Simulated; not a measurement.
Entries from a set of simulations; values are calculated unless marked as measured.

```
! title: Simulated STM of Ru(0001)-(2x1)-N, fcc site
! method: plane-wave DFT, PBEsol, built-in PAW; Tersoff-Hamann images (and 1 further level or step)
! program: unnamed code
! settings of one run: cutoff 420 eV, 12×24×1 k-mesh, Fermi-Dirac occupations, smearing width 0.05 eV, surface Ru(0001)-(2x1)-N, fcc site, biases (-0.3, -1, -2, 0.3, 1, 2) V, heights (2.5, 4) Å
! cost: 4 runs, 7.3 min in all on 4 threads of Arm Neoverse V1, shared host (the runs of this entry)
! notes: This run has no spin polarisation although its electron count is odd. The program’s warnings: xc potential rough in thin density. The in-plane cell was held at the value typed in, not relaxed. Spin-orbit coupling is left out, which matters for the bands of elements this heavy.
! work function: 5.87 eV
! filled states, sample bias -0.3 V, setpoint the mean density at 2.5 Å: corrugation 0.41 Å, highest over N
! filled states, sample bias -0.3 V, setpoint the mean density at 4 Å: corrugation 0.31 Å, highest over N
! filled states, sample bias -1 V, setpoint the mean density at 2.5 Å: corrugation 0.33 Å, highest over N
! filled states, sample bias -1 V, setpoint the mean density at 4 Å: corrugation 0.18 Å, highest over N
! filled states, sample bias -2 V, setpoint the mean density at 2.5 Å: corrugation 0.31 Å, highest over N
! filled states, sample bias -2 V, setpoint the mean density at 4 Å: corrugation 0.12 Å, highest over N
! empty states, sample bias +0.3 V, setpoint the mean density at 2.5 Å: corrugation 0.58 Å, highest over N
! empty states, sample bias +0.3 V, setpoint the mean density at 4 Å: corrugation 0.39 Å, highest over N
! empty states, sample bias +1 V, setpoint the mean density at 2.5 Å: corrugation 0.64 Å, highest over N
! empty states, sample bias +1 V, setpoint the mean density at 4 Å: corrugation 0.46 Å, highest over N
! empty states, sample bias +2 V, setpoint the mean density at 2.5 Å: corrugation 0.58 Å, highest over N
! empty states, sample bias +2 V, setpoint the mean density at 4 Å: corrugation 0.36 Å, highest over N
CELL_PARAMETERS angstrom
5.40000 0.00000 0.00000
1.35000 2.33827 0.00000
0.00000 0.00000 24.98595
ATOMIC_POSITIONS crystal
Ru 0.33333 0.66667 0.34019
Ru 0.83333 0.66667 0.34019
Ru 0.00000 0.00000 0.42578
Ru 0.50000 0.00000 0.42578
Ru 0.32370 0.67630 0.50814
Ru 0.83480 0.66520 0.51061
Ru 0.91200 0.08800 0.60264
Ru 0.44495 0.05505 0.59438
N 0.13788 0.36212 0.64008
```

[Logs are printed without paths, hosts, clocks, repeated set-up lines and the standing remarks that a program may print on its own settings, such as how far it seeks lower states.]

[Hosts, paths, dates, database ids (printed as entryN), source tags and the programs' standing remarks are cut or masked in the printed files.]
